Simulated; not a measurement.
In doubt: masses and optical values from hybrid runs of this build are listed as unsure (in some of the runs), which bears on the screening that GW takes from such a start.

Al2Se3 (alpha (ferroelectric) quintuple layer), computed twice by G0W0.

The cell holds 5 atoms: 3 Se and 2 Al. Cell: a = 3.790 Å, b = 3.790 Å, c = 35.700 Å, α = 90.0°, β = 90.0°, γ = 120.0°. Vacuum lies along c.

```xyz
5
Lattice="3.7897 0.0000 0.0000 -1.8949 3.2820 0.0000 0.0000 0.0000 35.7000" Properties=species:S:1:pos:R:3
Se    0.0000    0.0000   20.9804
Al    0.0000    2.1880   19.8490
Se    0.0000    2.1880   17.5213
Al    1.8949    1.0940   15.9397
Se    0.0000    0.0000   14.7196
```

The structure was relaxed with PBE. The runs that relaxed it are not among those shown.

The first (start HSE06, 6×6×1 mesh, 245 empty bands, screening to 39 eV, PAW set soft_1 files; 4 threads of Arm Neoverse V1, shared host) gave, on its mesh: starting gap 2.42 eV, G0W0 gap 3.11 eV, mean of 1 + 4πα/V (set by the cell height) 1.90, 8.1 min.

The second gave: starting gap 1.72 eV, G0W0 gap 2.85 eV, mean of 1 + 4πα/V (set by the cell height) 2.10, 7 min.

Q: What was changed in the input? Choose among start, files, mesh, bands and cutoff, frequency model or another key.

Changed: start from HSE06 to PBE and mesh from 6×6×1 to 9×9×1. A jump of this size in the start, with ε∞ moving the other way, marks another functional. Other changes could give like numbers; this is the one that was made.

Limits: not at the basis limit; coarse mesh for a sheet; no spin-orbit coupling.

[Paths, hosts, dates, memory and timing lines, banners, echoed tables and standing remarks are left out of the program output.]

[Logs are printed without paths, hosts, clocks, repeated set-up lines and the standing remarks that a program may print on its own settings, such as how far it seeks lower states.]

[Runs of the session that timed out or met a known fault of the program may be left out.]

[Cells called generated may have been cut or substituted from an entry of the Crystallography Open Database or the Materials Project.]

[Hosts, paths, dates, database ids (printed as entryN), source tags and the programs' standing remarks are cut or masked in the printed files.]
